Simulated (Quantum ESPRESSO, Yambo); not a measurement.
LiBr (honeycomb monolayer), treated twice.

The cell holds 2 atoms: 1 Li and 1 Br. Its edges and angles: a = 4.238 Å, b = 4.238 Å, c = 14.000 Å, α = 90.0°, β = 90.0°, γ = 120.0°. Vacuum lies along c.

```xyz
2
Lattice="4.2378 0.0000 0.0000 -2.1189 3.6700 0.0000 0.0000 0.0000 14.0000" Properties=species:S:1:pos:R:3
Li    0.0000    2.4467    6.9975
Br    2.1189    1.2233    7.0025
```

The structure was relaxed with PBE. The runs that relaxed it are not among those shown.

The first (Yambo, G0W0 on PBE, norm-conserving files, 6×6×1 mesh, 182 bands, screening to 142.9 eV, Godby-Needs plasmon pole) moved the gap on the mesh from 5.27 eV to 9.77 eV.

**Question.** What gap does the second give (Yambo, G0W0 on PBE with spin-orbit coupling, norm-conserving files, 6×6×1 mesh, 364 bands, screening to 142.9 eV, Godby-Needs plasmon pole)?

9.66 eV, that is −0.11 eV from the first. Spin-orbit coupling splits the edge states.

In the G0W0 run levels were corrected at 2 k points alone, so a gap called «on the mesh» is the least over those, and an edge elsewhere would be missed.

Measured cost of this study's runs, whether or not they are used above (LiBr, 2 atoms, cutoff 76 Ry), all on 4 MPI ranks of Arm Neoverse V1, shared host:

| program | run | level | k-mesh | bands | wall time |
| --- | --- | --- | --- | --- | --- |
| Quantum ESPRESSO's pw.x | SCF | PBE | 9×9×1 | – | 15 s |
| Quantum ESPRESSO's pw.x | states at fixed density | PBE | 6×6×1 | 182 | 64 s |
| Quantum ESPRESSO's pw.x | SCF | PBE, spin-orbit | 9×9×1 | – | 68 s |
| Quantum ESPRESSO's pw.x | states at fixed density | PBE, spin-orbit | 6×6×1 | 364 | 6.5 min |

Each time is that of one step. Some steps read the files of earlier runs, which need not all be listed here.

[Paths, hosts, dates, memory and timing lines, banners, echoed tables and standing remarks are left out of the program output.]

[Logs are printed without paths, hosts, clocks, repeated set-up lines and the standing remarks that a program may print on its own settings, such as how far it seeks lower states.]

[Runs of the session that timed out or met a known fault of the program may be left out.]

[Hosts, paths, dates, database ids (printed as entryN), source tags and the programs' standing remarks are cut or masked in the printed files.]

[This study's Quantum ESPRESSO runs used version 7.5.]
